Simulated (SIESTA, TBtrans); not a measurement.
# Transport through 13 atomic layers of GaP(001), P-terminated, between Pt(100) leads (relaxed at zero bias, lead layers held), part 2 of 3

Aim: how much does the transmission of 13 atomic layers of GaP(001), P-terminated, between Pt(100) leads (relaxed at zero bias, lead layers held) hang on the level of theory, and what does each level cost? The current runs along the third cell vector; the first and last atoms are layers of the leads.

SIESTA 5.4.2 and TBtrans 5.4.2; PBE, numerical atomic orbitals (DZP), PseudoDojo norm-conserving files converted to PSML; other levels are named step by step (the session's first sound run).

So far. Step 2 (Relaxation with the leads held): The path lists 4 of the run's 5 geometries; the energy of the last one is missing from the table. From the first geometry to the last the energy changes by -0.410 eV. Step 3 (Bulk run of the lead): SIESTA lists orbital radii in bohr. The longest on the lead's atoms, 6.39 bohr, is 3.38 Å, so two such orbitals overlap up to 6.77 Å; the nearest atoms of layers two apart are 10.12 Å apart.

### Step 4. The junction at zero bias, case PBE, DZP, periodic

This step: PBE, numerical atomic orbitals (DZP), PseudoDojo norm-conserving files converted to PSML; periodic run of the junction (SIESTA 5.4.2).

System of this step: 13 atomic layers of GaP(001), P-terminated, between Pt(100) leads as built, then relaxed. The cell holds 39 atoms: 26 Pt, 7 P and 6 Ga. Its edges and angles: a = 3.970 Å, b = 3.970 Å, c = 43.140 Å, α = 90.0°, β = 90.0°, γ = 90.0°. Regions: left electrode layer, 8 atoms (8 Pt); scattering region, 23 atoms (10 Pt, 7 P and 6 Ga); right electrode layer, 8 atoms (8 Pt). The structure's axis is c.

The junction runs as a periodic cell, and its Hamiltonian is saved for the transmission.

DEV.fdf

```
SystemLabel DEV
NumberOfAtoms 39
NumberOfSpecies 3
%block ChemicalSpeciesLabel
  1 78 Pt
  2 15 P
  3 31 Ga
%endblock ChemicalSpeciesLabel
LatticeConstant 1.0 Ang
%block LatticeVectors
  3.970000 0.000000 0.000000
  0.000000 3.970000 0.000000
  0.000000 0.000000 43.140422
%endblock LatticeVectors
AtomicCoordinatesFormat Ang
%block AtomicCoordinatesAndAtomicSpecies
  0.000000 0.000000 0.992500 1
  1.985000 1.985000 0.992500 1
  1.985000 0.000000 2.977500 1
  0.000000 1.985000 2.977500 1
  0.000000 0.000000 4.962500 1
  1.985000 1.985000 4.962500 1
  1.985000 0.000000 6.947500 1
  0.000000 1.985000 6.947500 1
  -0.000000 -0.000000 8.951433 1
  1.985000 1.985000 8.895978 1
  1.985000 -0.000000 10.936843 1
  0.000000 1.985000 11.033739 1
  -0.000000 0.000000 12.352864 2
  1.985000 -0.000000 13.819816 3
  1.985000 1.985000 15.151432 2
  0.000000 1.985000 16.513451 3
  -0.000000 0.000000 17.869187 2
  1.985000 0.000000 19.224432 3
  1.985000 1.985000 20.577517 2
  -0.000000 1.985000 21.930272 3
  0.000000 0.000000 23.285917 2
  1.985000 -0.000000 24.641731 3
  1.985000 1.985000 26.003873 2
  0.000000 1.985000 27.335270 3
  0.000000 0.000000 28.802377 2
  1.985000 -0.000000 30.122905 1
  0.000000 1.985000 30.218309 1
  0.000000 0.000000 32.208154 1
  1.985000 1.985000 32.264389 1
  1.985000 0.000000 34.229353 1
  0.000000 1.985000 34.211207 1
  0.000000 0.000000 36.192922 1
  1.985000 1.985000 36.192922 1
  1.985000 0.000000 38.177922 1
  0.000000 1.985000 38.177922 1
  0.000000 0.000000 40.162922 1
  1.985000 1.985000 40.162922 1
  1.985000 0.000000 42.147922 1
  0.000000 1.985000 42.147922 1
%endblock AtomicCoordinatesAndAtomicSpecies
XC.Functional GGA
XC.Authors PBE
PAO.BasisSize DZP
PAO.EnergyShift 0.01 Ry
PAO.SplitNorm 0.15
Mesh.Cutoff 300 Ry
ElectronicTemperature 300 K
Spin non-polarized
MaxSCFIterations 200
SCF.MustConverge true
SCF.DM.Tolerance 0.0001
SCF.H.Tolerance 0.001 eV
SCF.Mixer.Method Pulay
SCF.Mixer.Weight 0.05
SCF.Mixer.History 10
WriteMullikenPop 1
%block kgrid.MonkhorstPack
  8 0 0 0.0
  0 8 0 0.0
  0 0 2 0.0
%endblock kgrid.MonkhorstPack
%block TS.Elecs
  Left
  Right
%endblock TS.Elecs
%block TS.Elec.Left
  HS ELEC.TSHS
  DM-init bulk
  chemical-potential Left
  semi-inf-direction -A3
  electrode-position 1
  bulk true
  Eta 0.0001 eV
  Out-of-core false
  tbt.Out-of-core false
%endblock TS.Elec.Left
%block TS.Elec.Right
  HS ELEC.TSHS
  DM-init bulk
  chemical-potential Right
  semi-inf-direction +A3
  electrode-position end -1
  bulk true
  Eta 0.0001 eV
  Out-of-core false
  tbt.Out-of-core false
%endblock TS.Elec.Right
%block TS.ChemPots
  Left
  Right
%endblock TS.ChemPots
%block TS.ChemPot.Left
  mu V/2
  contour.eq
    begin
      C-Left
      T-Left
    end
%endblock TS.ChemPot.Left
%block TS.Contour.C-Left
  part circle
  from -120.0 eV + V/2 to -10 kT + V/2
  points 40
  method g-legendre
%endblock TS.Contour.C-Left
%block TS.Contour.T-Left
  part tail
  from prev to inf
  points 10
  method g-fermi
%endblock TS.Contour.T-Left
%block TS.ChemPot.Right
  mu -V/2
  contour.eq
    begin
      C-Right
      T-Right
    end
%endblock TS.ChemPot.Right
%block TS.Contour.C-Right
  part circle
  from -120.0 eV - V/2 to -10 kT - V/2
  points 40
  method g-legendre
%endblock TS.Contour.C-Right
%block TS.Contour.T-Right
  part tail
  from prev to inf
  points 10
  method g-fermi
%endblock TS.Contour.T-Right
TS.Elecs.Neglect.Principal true
TS.Contours.Eq.Pole 2.5 eV
%block TS.Contours.nEq
  neq
%endblock TS.Contours.nEq
%block TS.Contour.nEq.neq
  part line
  from -|V|/2 - 5 kT to |V|/2 + 5 kT
  delta 0.02 eV
  method mid-rule
%endblock TS.Contour.nEq.neq
Diag.ParallelOverK true
SaveElectrostaticPotential true
DM.UseSaveDM true
SolutionMethod diagon
TS.HS.Save true
```

Run with:

```sh
$ OMP_NUM_THREADS=1 mpirun -n 4 siesta DEV.fdf > periodic.scf0.out
```

Output:

```text
[set-up: chosen lines alone; mixer, timer, moment and ruler lines and repeats of a warning are left out throughout]
                           *  WELCOME TO SIESTA  *
reinit: Reading from file DEV.fdf
reinit: System Label: DEV
Semicore shell(s) with  8 electrons included in the valence for Pt
Semicore shell(s) with 10 electrons included in the valence for Ga
# WARNING: This information might be incomplete!
siesta: System type = bulk
initatomlists: Number of atoms, orbitals, and projectors:     39   693  1066
redata: Spin configuration                          = none
redata: Mesh Cutoff                                 =   300.0000 Ry
redata: Max. number of SCF Iter                     =      200
Total number of electrons:   581.000000
siesta: k-grid: Number of k-points = 77
Attempting to read DM from file... Failed...
InitMesh: MESH = 48 x 48 x 450 = 1036800
InitMesh: Mesh cutoff (required, used) =   300.000   300.717 Ry
[...]
iscf     Eharris(eV)        E_KS(eV)     FreeEng(eV)     dDmax    Ef(eV) dHmax(eV)
   scf:    1   -82014.425707   -98124.598309   -98124.692061  1.045398 -0.053098640.274009
   scf:    2  1381890.982675   351880.409337   351880.380829 52.141246 -0.647114**********
   scf:    3  -125333.305101  -104052.920436  -104052.970161 52.273265 -1.739773275.861643
   scf:    4  -102896.792241  -105163.675547  -105163.759271  0.717376 -1.804638244.070331
   scf:    5  -105430.227220  -105402.673123  -105402.752268  0.170781 -1.818789205.076727
   scf:    6  -106023.869773  -106111.346454  -106111.440026  0.356390 -1.734925 17.602022
   scf:    7  -106118.737221  -106119.355178  -106119.456875  0.096434 -1.786491 27.318185
   scf:    8  -106027.675067  -106088.782003  -106088.891668  0.116616 -1.841143 59.121570
   scf:    9  -106162.205250  -106137.320349  -106137.423474  0.088792 -1.945647 24.288222
   scf:   10  -106049.358612  -106124.551963  -106124.647331  0.138987 -2.042560 40.429275
   scf:   11  -105155.296558  -105877.806409  -105877.907522  0.368478 -2.281274138.677505
   scf:   12  -105374.816956  -106030.747532  -106030.848205  0.306111 -2.541311 96.616753
   scf:   13  -106189.242757  -106124.295403  -106124.401525  0.073810 -2.562300 53.632597
   scf:   14  -106166.939398  -106166.932092  -106167.040878  0.154660 -2.574282  3.107982
   scf:   15  -106164.633583  -106166.439399  -106166.549469  0.022031 -2.599065  7.246435
   scf:   16  -106167.543897  -106167.136832  -106167.247911  0.018347 -2.635854  3.087579
   scf:   17  -106167.298356  -106167.238001  -106167.348781  0.006269 -2.633957  2.023247
   scf:   18  -106167.317047  -106167.293640  -106167.404191  0.003088 -2.644981  1.166319
   scf:   19  -106167.174891  -106167.288237  -106167.398366  0.006541 -2.651031  1.462800
   scf:   20  -106167.305971  -106167.300304  -106167.410495  0.000935 -2.652506  1.196112
   scf:   21  -106167.328110  -106167.322468  -106167.432687  0.002004 -2.655724  0.201634
   scf:   22  -106167.312976  -106167.319153  -106167.429485  0.002252 -2.662430  0.513854
   scf:   23  -106167.323785  -106167.323388  -106167.433899  0.000790 -2.664357  0.093955
   scf:   24  -106167.327684  -106167.325908  -106167.436736  0.002225 -2.665034  0.065912
   scf:   25  -106167.326343  -106167.326189  -106167.437038  0.000523 -2.665048  0.043081
   scf:   26  -106167.326370  -106167.326350  -106167.437263  0.000712 -2.665073  0.044611
   scf:   27  -106167.326449  -106167.326412  -106167.437324  0.000358 -2.664961  0.024716
   scf:   28  -106167.326431  -106167.326423  -106167.437340  0.000118 -2.665110  0.021019
   scf:   29  -106167.326401  -106167.326416  -106167.437370  0.000325 -2.665931  0.012146
   scf:   30  -106167.326414  -106167.326417  -106167.437381  0.000199 -2.666158  0.005123
   scf:   31  -106167.326420  -106167.326419  -106167.437384  0.000117 -2.666183  0.004012
   scf:   32  -106167.326416  -106167.326418  -106167.437385  0.000032 -2.666225  0.002566
   scf:   33  -106167.326415  -106167.326417  -106167.437387  0.000098 -2.666285  0.001660
   scf:   34  -106167.326412  -106167.326414  -106167.437388  0.000083 -2.666418  0.001148
   scf:   35  -106167.326411  -106167.326413  -106167.437389  0.000044 -2.666468  0.001456
   scf:   36  -106167.326413  -106167.326413  -106167.437389  0.000009 -2.666459  0.001190
   scf:   37  -106167.326407  -106167.326410  -106167.437389  0.000047 -2.666541  0.000754
SCF Convergence by DM+H criterion
max |DM_out - DM_in|         :     0.0000470823
max |H_out - H_in|      (eV) :     0.0007535262
SCF cycle converged after 37 iterations
[...]
siesta: E_KS(eV) =          -106167.3264
[...]
Max    0.303530    constrained
[...]
siesta: Final energy (eV):
siesta:  Band Struct. =  -17027.372660
siesta:       Kinetic =   37066.229163
siesta:       Hartree =  312900.710057
siesta:         Edftu =       0.000000
siesta:       Eso     =       0.000000
siesta:    Ext. field =       0.000000
siesta:         Exch. =  -19373.381174
siesta:         Corr. =   -1241.966634
siesta:     Bulk bias =       0.000000
siesta:   Exch.-corr. =  -20615.347808
siesta:  Ion-electron = -665219.318342
siesta:       Ion-ion =  229700.400520
siesta:       Ekinion =       0.000000
siesta: D3 dispersion =       0.000000
siesta:         Total = -106167.326410
siesta:         Fermi =      -2.666541
[...]
WARNING: BASIS_ENTHALPY and BASIS_HARRIS_ENTHALPY files are deprecated. They will be removed in future releases.
[...]
Job completed
Job completed
```

It took 19 min on 4 MPI ranks of Arm Neoverse V1, shared host; peak memory 1.7 GiB.

Numbers from this step:

```yaml
free_energy: -106167.4374 eV
fermi_energy: -2.667 eV
orbitals: 693
lead_step: 0.004436 eV
```

This run is periodic; the leads' self-energies come in only at the next step. Counted from each run's Fermi level, the end layer's on-site energies lie 0.0044 eV from those of the bulk electrode, a small step on average.

### Step 5. Transmission at zero bias, case PBE, DZP, periodic

This step: PBE, numerical atomic orbitals (DZP), PseudoDojo norm-conserving files converted to PSML; Hamiltonian of the periodic cell between leads' self-energies (TBtrans 5.4.2).

With the Hamiltonian fixed, the transmission follows on an energy grid along the real axis; no further self-consistency is needed.

TBT.fdf

```
TS.Voltage 0 eV
TBT.HS DEV.TSHS
%block TBT.k
  14 0 0 0.0
  0 14 0 0.0
  0 0 1 0.0
%endblock TBT.k
%block TBT.Contour.line
  from -1.02 eV to 1.02 eV
  delta 0.04 eV
  method mid-rule
%endblock TBT.Contour.line
TBT.T.Bulk true
TBT.DOS.Gf true
TBT.T.Eig 0
TBT.Elecs.Eta 0.0001 eV
%include DEV.fdf
```

Run with:

```sh
$ OMP_NUM_THREADS=1 mpirun -n 4 tbtrans TBT.fdf > periodic.tbt0.out
```

Output:

```text
[set-up: chosen lines alone; mixer, timer, moment and ruler lines and repeats of a warning are left out throughout]
                           *  WELCOME TO TBtrans  *
reinit: Reading from file TBT.fdf
reinit: System Label: DEV
tbt: Number of transport k-points = 100
tbt: Electronic temperature (reference)             =  300.0000 K
tbt: No applied bias
tbt:           >> Electrodes <<
tbt: >> Left
tbt:   Chemical shift                               =    0.000000 eV
tbt:   Electronic temperature                       =  300.000000 K
tbt:   Electrode self-energy imaginary Eta          =  0.1000E-03 eV
tbt: >> Right
tbt:   Chemical shift                               =    0.000000 eV
tbt:   Electronic temperature                       =  300.000000 K
tbt:   Electrode self-energy imaginary Eta          =  0.1000E-03 eV
ts:              >> TBtrans contour <<
 Left principal cell is perfect!
 Right principal cell is perfect!
Region (23): [A]-device
  [ 9 -- 31 ]
  [ 1 -- 8 ]
  [ 9 -- 14 ]
  [ 32 -- 39 ]
  [ 25 -- 31 ]
Region (4): [TRI] device region
tbt: [memory] sum of electrode and sparse: 15.868 MB
tbt: Estimated file size of DEV.TBT.nc: 13.551 MB
[...]
Currents (ensure entire Fermi function window):
Left -> Right, V [V] / I [A]:  0.00000     V /  0.00000     A
Left -> Right, V [V] / P [W]:  0.00000     V /  0.00000     W
```

Run time: 9.7 min. Hardware: 4 MPI ranks; peak memory 0.25 GiB.

This step gave:

```
transmission at the Fermi level : 0.01260
open channels of the lead       : 4.118
conductance                     : 0.01323 G₀
conductance per area            : 6.50e12 S/m²
```

One spin. Transmission against energy, zero at the Fermi level:

| energy (eV) | transmission |
| --- | --- |
| -1.000 | 0.0121 |
| -0.960 | 0.0125 |
| -0.880 | 0.00986 |
| -0.840 | 0.00891 |
| -0.800 | 0.00840 |
| -0.720 | 0.00771 |
| -0.680 | 0.00748 |
| -0.640 | 0.00754 |
| -0.560 | 0.00748 |
| -0.520 | 0.00770 |
| -0.440 | 0.00737 |
| -0.400 | 0.00758 |
| -0.360 | 0.00774 |
| -0.280 | 0.00871 |
| -0.240 | 0.00976 |
| -0.200 | 0.0102 |
| -0.120 | 0.0109 |
| -0.080 | 0.0113 |
| -0.040 | 0.0118 |
| 0.000 | 0.0126 |
| 0.040 | 0.0143 |
| 0.080 | 0.0199 |
| 0.120 | 0.0152 |
| 0.200 | 0.0151 |
| 0.240 | 0.0155 |
| 0.280 | 0.0194 |
| 0.320 | 0.0323 |
| 0.360 | 0.0134 |
| 0.400 | 0.0113 |
| 0.440 | 0.0107 |
| 0.520 | 0.0107 |
| 0.560 | 0.0111 |
| 0.640 | 0.0134 |
| 0.680 | 0.0173 |
| 0.720 | 0.0352 |
| 0.800 | 0.0354 |
| 0.840 | 0.0433 |
| 0.880 | 0.0575 |
| 0.960 | 0.0871 |
| 1.000 | 0.0884 |

At the mean Fermi level; k in fractions of b1, b2. Transmission by k, the first 40 of 100 rows:

| k1 | k2 | weight | t |
| --- | --- | --- | --- |
| -0.4286 | 0 | 0.0102 | 0.01061 |
| -0.3571 | 0 | 0.0102 | 0.01371 |
| -0.2857 | 0 | 0.0102 | 0.0115 |
| -0.2143 | 0 | 0.0102 | 0.02204 |
| -0.1429 | 0 | 0.0102 | 0.01706 |
| -0.07143 | 0 | 0.0102 | 0.1518 |
| 0 | 0 | 0.005102 | 0.3863 |
| 0.5 | 0 | 0.005102 | 0.01499 |
| -0.4286 | 0.07143 | 0.0102 | 0.0211 |
| -0.3571 | 0.07143 | 0.0102 | 0.018 |
| -0.2857 | 0.07143 | 0.0102 | 0.008257 |
| -0.2143 | 0.07143 | 0.0102 | 0.05215 |
| -0.1429 | 0.07143 | 0.0102 | 0.002657 |
| -0.07143 | 0.07143 | 0.0102 | 0.007193 |
| 0 | 0.07143 | 0.0102 | 0.1418 |
| 0.07143 | 0.07143 | 0.0102 | 0.007193 |
| 0.1429 | 0.07143 | 0.0102 | 0.002657 |
| 0.2143 | 0.07143 | 0.0102 | 0.05215 |
| 0.2857 | 0.07143 | 0.0102 | 0.008257 |
| 0.3571 | 0.07143 | 0.0102 | 0.018 |
| 0.4286 | 0.07143 | 0.0102 | 0.0211 |
| 0.5 | 0.07143 | 0.0102 | 0.006226 |
| -0.4286 | 0.1429 | 0.0102 | 1.16e-4 |
| -0.3571 | 0.1429 | 0.0102 | 2.63e-4 |
| -0.2857 | 0.1429 | 0.0102 | 7.88e-4 |
| -0.2143 | 0.1429 | 0.0102 | 0.001507 |
| -0.1429 | 0.1429 | 0.0102 | 0.02896 |
| -0.07143 | 0.1429 | 0.0102 | 0.002436 |
| 0 | 0.1429 | 0.0102 | 0.01667 |
| 0.07143 | 0.1429 | 0.0102 | 0.002436 |
| 0.1429 | 0.1429 | 0.0102 | 0.02896 |
| 0.2143 | 0.1429 | 0.0102 | 0.001507 |
| 0.2857 | 0.1429 | 0.0102 | 7.88e-4 |
| 0.3571 | 0.1429 | 0.0102 | 2.63e-4 |
| 0.4286 | 0.1429 | 0.0102 | 1.16e-4 |
| 0.5 | 0.1429 | 0.0102 | 2.43e-5 |
| -0.4286 | 0.2143 | 0.0102 | 2.96e-5 |
| -0.3571 | 0.2143 | 0.0102 | 6.31e-4 |
| -0.2857 | 0.2143 | 0.0102 | 0.002259 |
| -0.2143 | 0.2143 | 0.0102 | 0.009548 |

Mulliken DOS an atom, one spin over height of the atomic layer and energy from the Fermi level.

Ten even steps from '0' (0.01 states/eV) to '9' (1.40 states/eV), each cell a mean:
```
111000000000001110
111000000000001110
110000000000000111
111000000000001111
110000000000000111
110000000000000111
911000000000001111
321000000000001233
321000000000001234
421000000000001246
831100000000001246
941100000000001358
631100000000011369
631000000000001368
630000000000000366
630000000000000355
630000000000000255
630000000000000365
520000000000000254
520000000000000353
520000000000000354
530000000000001464
```
Columns: height of the atomic layer (Å) from 8.92 to 34.2 (not evenly spaced); rows upwards: energy from the Fermi level (eV) from -1 to 1.

One spin. The open channels of the lead by energy, zero at the Fermi level:

energy (eV), open channels of the lead and a bar from the least value:
```
   -1.000       3.94 #####################
   -0.960       3.92 ####################
   -0.880       3.98 #####################
   -0.840       3.83 ####################
   -0.800       3.92 ####################
   -0.720       4.00 #####################
   -0.680       3.92 ####################
   -0.640       4.12 ######################
   -0.560       4.46 #########################
   -0.520       4.26 #######################
   -0.440       4.26 #######################
   -0.400       4.26 #######################
   -0.360       4.38 ########################
   -0.280       4.67 ###########################
   -0.240       4.79 ############################
   -0.200       5.02 ##############################
   -0.120       4.89 #############################
   -0.080       4.75 ############################
   -0.040       4.44 #########################
    0.000       4.12 ######################
    0.040       3.74 ###################
    0.080       3.53 #################
    0.120       3.07 #############
    0.200       2.47 ########
    0.240       2.45 ########
    0.280       2.37 #######
    0.360       1.88 ###
    0.400       1.86 ##
    0.440       1.87 ###
    0.520       1.58 
    0.560       1.58 
    0.640       1.70 #
    0.680       1.74 #
    0.720       1.78 ##
    0.800       1.70 #
    0.840       1.70 #
    0.880       1.70 #
    0.960       1.70 #
    1.000       1.70 #
```

One spin; device region. The density of states, device by energy, zero at the Fermi level; read off at these points:

energy (eV), density of states, device (states/eV) and a bar from the least value:
```
   -1.000        7.5 ###############
   -0.960        8.1 ################
   -0.920        7.0 #############
   -0.800        6.4 ############
   -0.720        6.3 ###########
   -0.600        8.0 ################
   -0.520        7.6 ###############
   -0.440        7.0 #############
   -0.320        8.3 #################
   -0.240        8.9 ###################
   -0.160        9.7 #####################
   -0.040        8.1 ################
    0.000       12.8 ##############################
    0.040        7.0 #############
    0.160        6.7 ############
    0.240        5.4 #########
    0.320        5.8 ##########
    0.440        8.6 ##################
    0.520        2.6 
    0.600        2.5 
    0.720        3.2 ##
    0.800        2.4 
    0.920        3.1 ##
    1.000        3.1 ##
```

The conductance is 0.0132 G0. By hand: With G0 = 2e²/h = 77.48 µS, G = 0.0132 × 77.48 µS = 1.03 µS, a resistance of 975 kΩ a cell. Per area that is a resistance of 0.154 Ω µm². The largest transmission lies at normal incidence, 0.39.

### Step 6. The junction at zero bias, case basis SZP

This step: PBE, numerical atomic orbitals (SZP), PseudoDojo norm-conserving files converted to PSML; periodic run of the junction (SIESTA 5.4.2).

Changed here: basis SZP. A smaller basis is cheaper as a rule and a larger one more complete; the conductance shows what that is worth. The electrode was run again at this level first.

Edit DEV.fdf of step 4 so:

```diff
@@ -58,3 +58,3 @@
 XC.Authors PBE
-PAO.BasisSize DZP
+PAO.BasisSize SZP
 PAO.EnergyShift 0.01 Ry
@@ -89,3 +89,3 @@
   Eta 0.0001 eV
-  Out-of-core false
+  Out-of-core true
   tbt.Out-of-core false
@@ -100,3 +100,3 @@
   Eta 0.0001 eV
-  Out-of-core false
+  Out-of-core true
   tbt.Out-of-core false
```

Run with:

```sh
$ OMP_NUM_THREADS=1 mpirun -n 4 siesta DEV.fdf > szp.scf0.out
```

Output:

```text
[...]
initatomlists: Number of atoms, orbitals, and projectors:     39   485  1066
siesta: k-grid: Number of k-points = 77
Attempting to read DM from file... Failed...
InitMesh: MESH = 48 x 48 x 450 = 1036800
[...]
iscf     Eharris(eV)        E_KS(eV)     FreeEng(eV)     dDmax    Ef(eV) dHmax(eV)
[...]
scf:   36  -106160.009098  -106160.009102  -106160.120371  0.000036 -2.762431  0.003882
   scf:   37  -106160.009103  -106160.009103  -106160.120371  0.000013 -2.762456  0.002352
   scf:   38  -106160.009104  -106160.009103  -106160.120371  0.000023 -2.762483  0.001131
   scf:   39  -106160.009104  -106160.009104  -106160.120371  0.000022 -2.762489  0.000307
[...]
SCF Convergence by DM+H criterion
max |DM_out - DM_in|         :     0.0000215271
max |H_out - H_in|      (eV) :     0.0003068456
SCF cycle converged after 39 iterations
siesta:         Total = -106160.009104
siesta:         Fermi =      -2.762489
Job completed
```

The job ended after 8.2 min (4 MPI ranks; peak memory 1.4 GiB).

Numbers from this step:

| Property | Result |
| --- | --- |
| free energy | -106160.1204 eV |
| Fermi energy | -2.762 eV |
| orbitals | 485 |
| lead step | 0.002988 eV |

Counted from each run's Fermi level, the end layer's on-site energies lie 0.0030 eV from those of the bulk electrode, a small step on average. The largest force on an atom between the electrode layers is 0.36 eV/Å.

(Part 2 of 3 ends here.)

[Logs are printed without paths, hosts, clocks, repeated set-up lines and the standing remarks that a program may print on its own settings, such as how far it seeks lower states.]

[Hosts, paths, dates, database ids (printed as entryN), source tags and the programs' standing remarks are cut or masked in the printed files.]

[The hand estimate by Mott's formula is printed only where it lies within 25 % of the full integral.]
